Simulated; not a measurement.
# Al(100) / 1 layer Cr(100) / Al(100): resistance against film thickness

Wanted: interface resistance and thickness dependence for Al(100) / 1 layer Cr(100) / Al(100).

Method: plane-wave DFT, LDA, PAW files; ballistic transport by layer matching (Landauer), zero bias.

### 1. Set-up

The cell holds 9 atoms: 8 Al and 1 Cr. Its edges and angles: a = 2.862 Å, b = 2.862 Å, c = 17.771 Å, α = 85.4°, β = 85.4°, γ = 90.0°. It derives from Al and Cr. Regions: lead, 8 atoms (8 Al); films, 1 atom (1 Cr). The structure is stacked along c, and the current runs across the ab planes.

### 2. With 1 layer

The film is laid into the lead at the lead's in-plane lattice, and the cell closes on the lead's own image. The mesh across the current, 26×26, is finer than the density's, because channels open and close sharply across the zone. Energies from -1 to 1 eV in steps of 0.036 eV cover the slope of the Fermi function at 300 K, so the program can form a conductance.

File input.yaml:

```yaml
crystal:
  lattice:
    - [2.862347037, 0.0, 0.0]
    - [0.0, 2.862347037, 0.0]
    - [1.4311735185, 1.4311735185, 17.6556270089]
  atoms:
    - { symbol: Al, position: [0.9713407941, 0.9713407941, 0.0573184118] }
    - { symbol: Al, position: [0.4140223823, 0.4140223823, 0.1719552355] }
    - { symbol: Al, position: [0.8567039704, 0.8567039704, 0.2865920591] }
    - { symbol: Al, position: [0.2993855586, 0.2993855586, 0.4012288828] }
    - { symbol: Cr, position: [0.75, 0.75, 0.5] }
    - { symbol: Al, position: [0.2006144414, 0.2006144414, 0.5987711172] }
    - { symbol: Al, position: [0.6432960296, 0.6432960296, 0.7134079409] }
    - { symbol: Al, position: [0.0859776177, 0.0859776177, 0.8280447645] }
    - { symbol: Al, position: [0.5286592059, 0.5286592059, 0.9426815882] }
kpoints:
  mp_grid: { grid: [13, 13, 3] }
hamiltonian:
  xc: lda
scf:
  occupations: { method: fermi_dirac, width: 0.1 }
output:
  transmission: { leads: [[0, 1]], kmesh: [26, 26], e_range: [-1.0, 1.0], de: 0.036 }
  write_potential: true
  write_density: true
  volumetric_format: npy
  elf: true
```

On the command line:

```console
$ dft run input.yaml --threads 4 --pin off --max-ram 8192MiB --backend cpu --events-out ev --progress --plain --runs-dir out
```

Numbers of over 12 decimals in the logs are rounded to 6 here.

The program printed:

```text
Warning: crystal.symmetry: narrowed to the stabiliser of the k-point mesh — unitary ops 16 → 4; excluded 12 operations that carry a point of the 13×13×3 mesh (shift [0, 0, 0]) off the mesh (the run samples exactly the mesh kpoints.mp_grid names, as under crystal.symmetry.detect: false, and its converged state has the mesh's symmetry, not the crystal's; ε∞, the Born charges and the force constants of a linear response (`dielectric:` by the response, `phonons.method: dfpt`) are averaged over those of the crystal's operations that the state keeps within a tolerance, where `mesh_tensors`, `unaveraged_element` or `gamma_mean_max_change_ev_ang2` stands beside them; [rest of the remark cut]
Engine: dft, aarch64-unknown-linux-gnu
Pseudopotentials: kind: paw
Pseudopotential: Al, paw, valence charge 3, recommended cutoff 420 eV (normal), Al.paw
Pseudopotential: Cr, paw, valence charge 14, recommended cutoff 420 eV (normal), Cr.paw
Functional definition: SPW92
  exchange = slater_x
  correlation = pw_c
Crystal: 9 atoms, lattice volume = 144.653 Å³
Basis set: ecut = 420 eV, 2831 PW (Γ)
Bands: 28, of which v1, the nominal top of the filled ones, is band 19 counted from 1 (18 counted from 0)
Symmetry: 4 space group operations
k-points: 140 of 507
Non-local potential: Al, projectors of the file, l = 0: 2, l = 1: 2, l = 2: 1
Non-local potential: Cr, projectors of the file, l = 0: 3, l = 1: 2, l = 2: 3, l = 3: 1
PAW form: soft (Blöchl's): semilocal exchange-correlation on the pseudo side does not see the compensation charge
PAW frozen core: Al, regenerated for the run's functional, and the local potential with it (the file was generated under x = pbe(κ = 0.804, μ = 0.219515), c = pbe(β = 0.066725))
PAW frozen core: Cr, regenerated for the run's functional, and the local potential with it (the file was generated under x = pbe(κ = 0.804, μ = 0.219515), c = pbe(β = 0.066725))
PAW one-centre angular grid: Al, 110 points (default); XC on 64 Gauss nodes
PAW one-centre angular grid: Cr, 590 points (default); XC on 64 Gauss nodes
Initial density: superposition of atomic densities (neutral atoms: chi_scale 0, normalization atom), corrected by the library's trained network
Initial wavefunctions: pseudopotential atomic-orbital guess
Functional: x = slater, c = lda
SCF iter   1: F=—  HF=-7425.724480 eV  |F-HF|=—  |Δ(HF+E_count)|=         —  Δρ=3.24e-2  dr2=1.28e1  ethr=1.77e-3  ⟨swp⟩=6.5  Hψ=19476  notcnv=0  defer=1
preconditioner: auto → Kerker (q_TF=auto, 2.183 Å⁻¹)  [metal: Δε(μ)=0.003 eV  Ē_g=5.881 eV  σ=0.100 eV  W_gap=0.01  n_scr=12 (ndim 8)  ℏωp=16.9 eV  f_vac=0.000  D(μ)=7.32/eV (n_scr^D=64)]
SCF iter   2: F=—  HF=-7425.613808 eV  |F-HF|=—  |Δ(HF+E_count)|=   1.11e-1  Δρ=1.34e-2  dr2=3.02e0  ethr=1.77e-3  ⟨swp⟩=1.0  Hψ=5041  notcnv=0  defer=2
SCF iter   3: F=—  HF=-7425.576504 eV  |F-HF|=—  |Δ(HF+E_count)|=   3.73e-2  Δρ=3.14e-3  dr2=1.26e-1  ethr=1.77e-3  ⟨swp⟩=1.0  Hψ=3875  notcnv=0  defer=2
SCF iter   4: F=—  HF=-7425.573985 eV  |F-HF|=—  |Δ(HF+E_count)|=   2.52e-3  Δρ=7.83e-4  dr2=2.08e-3  ethr=3.31e-4  ⟨swp⟩=1.0  Hψ=3872  notcnv=0  defer=2
SCF iter   5: F=—  HF=-7425.573845 eV  |F-HF|=—  |Δ(HF+E_count)|=   1.40e-4  Δρ=2.58e-4  dr2=3.30e-4  ethr=5.47e-6  ⟨swp⟩=1.0  Hψ=3871  notcnv=0  defer=2
SCF iter   6: F=—  HF=-7425.573834 eV  |F-HF|=—  |Δ(HF+E_count)|=   1.14e-5  Δρ=3.62e-5  dr2=3.09e-6  ethr=8.69e-7  ⟨swp⟩=1.0  Hψ=3873  notcnv=0  defer=2
SCF iter   7: F=—  HF=-7425.573831 eV  |F-HF|=—  |Δ(HF+E_count)|=   3.04e-6  Δρ=1.02e-5  dr2=5.15e-7  ethr=8.12e-9  ⟨swp⟩=2.2  Hψ=5818  notcnv=0  defer=25
SCF iter   8: F=-7425.573831 eV  HF=-7425.573831 eV  |F-HF|=2.46e-8  |Δ(HF+E_count)|=   2.30e-8  Δρ=5.76e-6  dr2=2.01e-8  ethr=2.63e-10  ⟨swp⟩=4.5  Hψ=9890  notcnv=0
SCF 1 converged in 8 iterations: F = -7425.573831 eV  dr2 = 2.01e-8
  greatest PAW one-centre occupation: 1.000 electrons in one spin orbital (limit 2), on the Cr atom at site 4 (counted from 0), in its partial waves of l = 0
transmission: 425 of 4209 steps passed
transmission: 847 of 4209 steps passed
[...]
transmission: 4209 of 4209 steps passed
SCF converged after 8 iterations
Free energy (F): -7425.573831 eV
Harris-Foulkes:  -7425.573831 eV  (|F-HF|=2.46e-8)
Internal energy: -7425.349012 eV  (E = F + TS)
E sigma→0 (E₀):  -7425.461421 eV
Entropy (-TS):   -0.224819 eV (-24.980 meV/atom)
Fermi energy:    8.466602 eV
--- Per-component energies (eV) ---
  E_band       = -189.448758
  E_kinetic    = 525.235382
  E_local      = -5327.113229  (includes V_loc(G=0)·N_el)
  E_nonlocal   = 171.565882
  E_hartree    = 2562.299527
  E_xc         = -452.231623
  E_vxc        = -410.786240  (∫ρ·V_xc dr)
  E_paw        = -4687.499236  (= ΣΔE_a)
  E_vpaw       = -272.953147  (= ΣTr[D̂ρ^β])
  E_aug_tail   = 0.000297  (compensation charges beyond the density's cutoff)
  E_ewald      = -218.416868
  E_core_change = 0.810857  (= ΣΔE_core)
  E_smearing   = -0.224819  (= −TS)
  E_closure    = 0.000000  (closes the sum)
  Σ components = -7425.573831   (vs F -7425.573831, Δ=0.00e0)
--- Band table (eV; the first three rows and the last of 140) ---
  k-point 0: bands = [... 15 lower, 8.7067, 8.7071, 9.1242, 9.5148, 10.7540, 13.8710, 14.0063, 14.1274, ... 5 higher]
  k-point 1: bands = [... 15 lower, 8.7067, 8.7071, 8.9355, 9.5147, 11.2764, 13.1490, 13.8816, 14.1078, ... 5 higher]
  k-point 2: bands = [... 15 lower, 8.5269, 8.7231, 9.3185, 9.4411, 10.8316, 12.0009, 12.3383, 12.9790, ... 5 higher]
  k-point 139: bands = [... 15 lower, 7.3596, 7.5882, 7.7867, 7.8826, 8.0264, 8.2631, 8.4496, 8.5309, ... 5 higher]
--- Transmission ---
  basis      : 69 plane waves across, 23 finite elements along
  points     : 183, standing for a mesh of 26 x 26
  filling    : by the input's occupations and mesh, since the crystals that have channels conduct as metals do. If one of these is a semiconductor, that mesh has misplaced its level
  energies   : 56 from -1.000000 to 0.980000 eV about the Fermi level, 0.036000 eV apart; the leads are filled to 0.000000 eV, and channels, transmission and decay are at 0.008000 eV
  crystal 0  : Al1, at the sites [0, 1], period 2.0240 Å, over 16.19 Å; its Hamiltonian steps by up to 14.0 meV
    offset         : up to 0.0000 Å between an atom of the period and one for which it stands
    filled         : 40.4 meV under the level at which it is neutral
    channels       : 1.640533e0 a spin
    conductance    : 1.5413e15 S/m² at 300 K; may be off by some 0.0 % by where its bands' edges are placed, 5.3 % from the k-mesh, 0.1 % from the distance to neutral
    slowest decay  : 0.0229 /Å at (0.5000, 0.4615)
  junction   : crystal 0 to crystal 0, 0.70 to 16.33 Å
    transmission   : 9.658333e-1 a spin
    conductance    : 8.7186e14 S/m² at 300 K (8.3857e14 on every other point, 8.7539e14 on every other energy)
    error estimate : 0.4 % from the energy spacing and 0.0 % from band edges of the leads and from resonances (wavevectors taken as independent; lower de), 6.7 % from the k-mesh, 7.5 % from the steps of its leads' Hamiltonians or their offsets (lay more layers), 0.3 % from the distance to neutral
    resistance     : 4.9818e-4 Ω µm² beyond half of each lead's own
```

The job ended after 2.3 min (4 threads of Arm Neoverse V2, shared host; peak memory 0.7 GiB; 8.7 min of CPU time).

This run has no spin polarisation, although Cr can carry a moment.

This step gave:

- free energy: -7425.5738 eV
- energy at zero smearing: -7425.4614 eV
- Fermi energy: 8.467 eV
- cell area: 8.193 Å²
- step of the lead's potential: 14 meV
- ballistic conductance of the lead: 1.54e15 S/m²
- estimated errors of the lead's conductance: 0, 5.3, 0.1 % (band edges, k-mesh, distance from neutral)
- lead conductance per cell: 1.630 G₀
- conductance of the junction: 8.72e14 S/m²
- junction conductance per cell: 0.9219 G₀
- estimated errors of the junction's conductance: 0.4, 0, 6.7, 7.5, 0.3 % (energy step, band edges, k-mesh, leads' steps, distance from neutral)
- area resistance that the stack adds (contact term taken off, spin by spin): 0.4982 fΩ m²

Per spin. The transmission, zone mean by energy, zero at the Fermi level:

```
energy (eV)  transmission, zone mean
     -1.000                    0.611
     -0.964                    0.632
     -0.892                    0.618
     -0.856                    0.624
     -0.784                    0.613
     -0.748                    0.609
     -0.676                    0.615
     -0.640                    0.628
     -0.568                    0.641
     -0.532                    0.638
     -0.460                    0.640
     -0.424                    0.637
     -0.352                    0.645
     -0.316                    0.654
     -0.244                    0.675
     -0.208                    0.717
     -0.136                    0.751
     -0.100                    0.780
     -0.028                    0.918
      0.008                    0.966
      0.080                    0.890
      0.116                    0.871
      0.188                    0.845
      0.224                    0.872
      0.296                    0.909
      0.332                    0.918
      0.404                    0.936
      0.440                    0.933
      0.512                    0.934
      0.548                    0.924
      0.620                    0.903
      0.656                    0.882
      0.728                    0.870
      0.764                    0.862
      0.836                    0.859
      0.872                    0.847
      0.944                    0.850
      0.980                    0.840
```

Per spin. Table of open channels, zone mean, lead by energy, zero at the Fermi level:

```csv
energy (eV),"open channels, zone mean, lead"
-1.000,1.50
-0.964,1.55
-0.892,1.59
-0.856,1.59
-0.784,1.58
-0.748,1.56
-0.676,1.58
-0.640,1.58
-0.568,1.55
-0.532,1.55
-0.460,1.56
-0.424,1.55
-0.352,1.56
-0.316,1.56
-0.244,1.62
-0.208,1.62
-0.136,1.65
-0.100,1.61
-0.028,1.63
0.008,1.64
0.080,1.64
0.116,1.62
0.188,1.69
0.224,1.70
0.296,1.71
0.332,1.75
0.404,1.80
0.440,1.78
0.512,1.77
0.548,1.78
0.620,1.77
0.656,1.78
0.728,1.78
0.764,1.78
0.836,1.80
0.872,1.80
0.944,1.85
0.980,1.85
```

Transmission over k1 and k2. At 0.0080 eV from the Fermi level.

Ten even steps from '0' (0.00) to '9' (2.75):
```
08736676643431343466766378
87992677643331333467762997
73987667622333332267667893
66277664332233322334667726
76666433310112110133346666
77766303000011100003036677
66774330000011100000334776
66663300110000000110033666
44423100110012100110013244
33322000000033300000002233
44332100000000000000012334
33333111013000003101113333
11133211023000003201123311
33333111013000003101113333
44332100000000000000012334
33322000000033300000002233
44423100110012100110013244
66663300110000000110033666
66774330000011100000334776
77766303000011100003036677
76666433310112110133346666
66277664332233322334667726
73987667622333332267667893
87992677643331333467762997
08736676643431343466766378
90876776643431343466776780
```
Columns: k1 (b1) from -0.5 to 0.462; rows upwards: k2 (b2) from -0.5 to 0.462.

Open channels over k1 and k2. At 0.0080 eV from the Fermi level.

Ten even steps from '_' (0.00) to '@' (4.00):
```
__@@@@::++++++++++++++++++++++++++++++++++++++::@@@@
@@@@####::++++++++++++++++++++++++++++++++++::####@@
++::######++++++++::::::::::::::::::++++++++######::
++++::######++++::::::::::::::::::::::++++######::++
++++++++####::::::::::::::::::::::::::::::####++++++
++++++++++::::::::::++++++++++++++::::::::::++++++++
++++++++++::::::++++++++++++++++++++++::::::++++++++
++++++++::::::++::::::::::::::::::::::++::::::++++++
++++++::::::::++::::::::::::::::::::::++::::::::++++
++++++::::::++++::::::::::::::::::::::++++::::::++++
++++++::::::++++::::::::::::::::::::::++++::::::++++
++++++::::::++++::::::::::::::::::::::++++::::::++++
++++++::::::++++::::::::::::::::::::::++++::::::++++
++++++::::::++++::::::::::::::::::::::++++::::::++++
++++++::::::++++::::::::::::::::::::::++++::::::++++
++++++::::::++++::::::::::::::::::::::++++::::::++++
++++++::::::::++::::::::::::::::::::::++::::::::++++
++++++++::::::++::::::::::::::::::::::++::::::++++++
++++++++++::::::++++++++++++++++++++++::::::++++++++
++++++++++::::::::::++++++++++++++::::::::::++++++++
++++++++####::::::::::::::::::::::::::::::####++++++
++++::######++++::::::::::::::::::::::++++######::++
++::######++++++++::::::::::::::::::++++++++######::
@@@@####::++++++++++++++++++++++++++++++++++::####@@
__@@@@::++++++++++++++++++++++++++++++++++++++::@@@@
@@__@@++++++++++++++++++++++++++++++++++++++++++@@__
```
Columns: k1 (b1) from -0.5 to 0.462; rows upwards: k2 (b2) from -0.5 to 0.462.

Electrostatic potential energy in the ca plane at fractional y = 0.086, with atoms of Al within 0.2 Å of it. With pseudopotentials it is smooth inside the atoms' cores, unlike the true potential.

Ten even steps from '0' (-10 eV) to '9' (10 eV), each cell a mean:
```
40311799996100489888866886347899996000279999
72004899997200489999754799889988898533689999
86457887788533688788865799889988899878999889
99889875578877886346888886568988899878998889
98889874478999973004899961015899997535799889
85457875578989972002799940202899985000489999
61004888788767884114899940311799983152179999
40311799997413687557888861003899983163179998
```
Columns run along c (17.8 Å; values clipped at the 3rd and 97th percentile), rows up along a (2.9 Å). Atoms in or near the plane, at fractional coordinates: Al at (0.83, 0.09).

ELF in the ca plane at fractional y = 0.086, with atoms of Al within 0.2 Å of it. It is the smooth field of the valence electrons, not physical close to the nuclei.

Ten even steps from '0' (0.04) to '9' (0.64), each cell a mean:
```
82006854479735986787322379878876579512785346
97348865579746986776322369988898789988987667
99889987789878987787322369977899888999988888
88888998999878997678522479878898889999889999
98888999998767897348743586348876679989988888
99889988998767886237865772006864468514886668
95249977789878997458754772006853366110575347
72007865579867987788532586127864367110474236
```
Columns run along c (17.8 Å), rows up along a (2.9 Å). Atoms in or near the plane, at fractional coordinates: Al at (0.83, 0.09).

Valence density in the ca plane at fractional y = 0.086, with atoms of Al within 0.2 Å of it. It is the smooth field of the valence electrons, not physical close to the nuclei.

Ten even steps from '0' (0.07 e/Å³) to '9' (0.46 e/Å³), each cell a mean:
```
32013311123322332234566444333222223211321112
33223321223322322234599643332232223333322222
33333322233333332334578543322233322333322222
23333333333223333334444444333233223333323333
33332333333222233234433343223222223333322233
33333333333222233223322332013221123212322222
32123322233333333234332332002211123100221112
31013321223333333334443343123221123100221112
```
Columns run along c (17.8 Å), rows up along a (2.9 Å). Atoms in or near the plane, at fractional coordinates: Al at (0.83, 0.09).

The lead's potential steps by 14 meV from period to period, small in itself. The program estimates the junction's conductance to 6.7 % from the k-mesh, 0.3 % from the leads' distance from neutral and 7.5 % from their steps.

By hand: 1/G − 1/G_lead = 1/0.8719 − 1/1.541 = 0.498 fΩ m² with G in 10¹⁵ S/m².

### 3. With 3 layers, k-mesh 13×13×2, film layers 3

The stack now holds 3 film layers; the k-mesh follows the cell, and the energies span -0.27 to 0.27 eV.

System of this step: Al(100) / 3 layers Cr(100) / Al(100). The cell holds 11 atoms: 8 Al and 3 Cr. Cell: a = 2.862 Å, b = 2.862 Å, c = 20.682 Å, α = 86.0°, β = 86.0°, γ = 90.0°. It derives from Al and Cr. Regions: lead, 8 atoms (8 Al); films, 3 atoms (3 Cr). The structure is stacked along c, and the current runs across the ab planes.

File input.yaml:

```yaml
crystal:
  lattice:
    - [2.862347037, 0.0, 0.0]
    - [0.0, 2.862347037, 0.0]
    - [1.4311735185, 1.4311735185, 20.5831210268]
  atoms:
    - { symbol: Al, position: [0.9754169327, 0.9754169327, 0.0491661347] }
    - { symbol: Al, position: [0.426250798, 0.426250798, 0.147498404] }
    - { symbol: Al, position: [0.8770846634, 0.8770846634, 0.2458306733] }
    - { symbol: Al, position: [0.3279185287, 0.3279185287, 0.3441629426] }
    - { symbol: Cr, position: [0.7855569743, 0.7855569743, 0.4288860515] }
    - { symbol: Cr, position: [0.25, 0.25, 0.5] }
    - { symbol: Cr, position: [0.7144430257, 0.7144430257, 0.5711139485] }
    - { symbol: Al, position: [0.1720814713, 0.1720814713, 0.6558370574] }
    - { symbol: Al, position: [0.6229153366, 0.6229153366, 0.7541693267] }
    - { symbol: Al, position: [0.073749202, 0.073749202, 0.852501596] }
    - { symbol: Al, position: [0.5245830673, 0.5245830673, 0.9508338653] }
kpoints:
  mp_grid: { grid: [13, 13, 2] }
hamiltonian:
  xc: lda
scf:
  occupations: { method: fermi_dirac, width: 0.1 }
output:
  transmission:
    leads: [[0, 1]]
    kmesh: [26, 26]
    e_range: [-0.27, 0.27]
    de: 0.036
  write_potential: true
  write_density: true
  volumetric_format: npy
```

The program printed:

```text
[...]
Crystal: 11 atoms, lattice volume = 168.638 Å³
Basis set: ecut = 420 eV, 3289 PW (Γ)
Bands: 44, of which v1, the nominal top of the filled ones, is band 33 counted from 1 (32 counted from 0)
Symmetry: 4 space group operations
k-points: 98 of 338
[...]
--- Transmission ---
  basis      : 69 plane waves across, 26 finite elements along
  points     : 183, standing for a mesh of 26 x 26
[...]
filled         : 34.1 meV under the level at which it is neutral
    channels       : 1.628698e0 a spin
[...]
slowest decay  : 0.0226 /Å at (0.5000, 0.4615)
  junction   : crystal 0 to crystal 0, 0.70 to 19.26 Å
    transmission   : 4.255497e-1 a spin
[...]
resistance     : 1.7579e-3 Ω µm² beyond half of each lead's own
[key lines of the parts left out:]
SCF converged after 8 iterations
Free energy (F): -14071.552867 eV
Fermi energy:    9.832598 eV
```

It took 77 s on 4 threads; peak memory 0.81 GiB.

Numbers from this step:

| Quantity | Value |
| --- | --- |
| free energy | -14071.5529 eV |
| energy at zero smearing | -14071.4354 eV |
| Fermi energy | 9.833 eV |
| step of the lead's potential | 5.2 meV |
| estimated errors of the lead's conductance | 0, 5.4, 0.1 % (band edges, k-mesh, distance from neutral) |
| conductance of the junction | 4.16e14 S/m² |
| junction conductance per cell | 0.4394 G₀ |
| estimated errors of the junction's conductance | 0.1, 0, 12.8, 3.8, 3.8 % (energy step, band edges, k-mesh, leads' steps, distance from neutral) |
| area resistance that the stack adds (contact term taken off, spin by spin) | 1.758 fΩ m² |

Per spin. Transmission, zone mean against energy, zero at the Fermi level:

```csv
energy (eV),"transmission, zone mean"
-0.270,0.581
-0.234,0.598
-0.198,0.594
-0.162,0.570
-0.126,0.538
-0.090,0.493
-0.054,0.480
-0.018,0.447
0.018,0.426
0.054,0.401
0.090,0.412
0.126,0.410
0.162,0.429
0.198,0.423
0.234,0.411
0.270,0.386
```

The conductance of the junction is 4.2e14 S/m², 52 % under the 8.7e14 S/m² of the last finished run.

[end of part 1 of 2]

[Logs are printed without paths, hosts, clocks, repeated set-up lines and the standing remarks that a program may print on its own settings, such as how far it seeks lower states.]

[Hosts, paths, dates, database ids (printed as entryN), source tags and the programs' standing remarks are cut or masked in the printed files.]
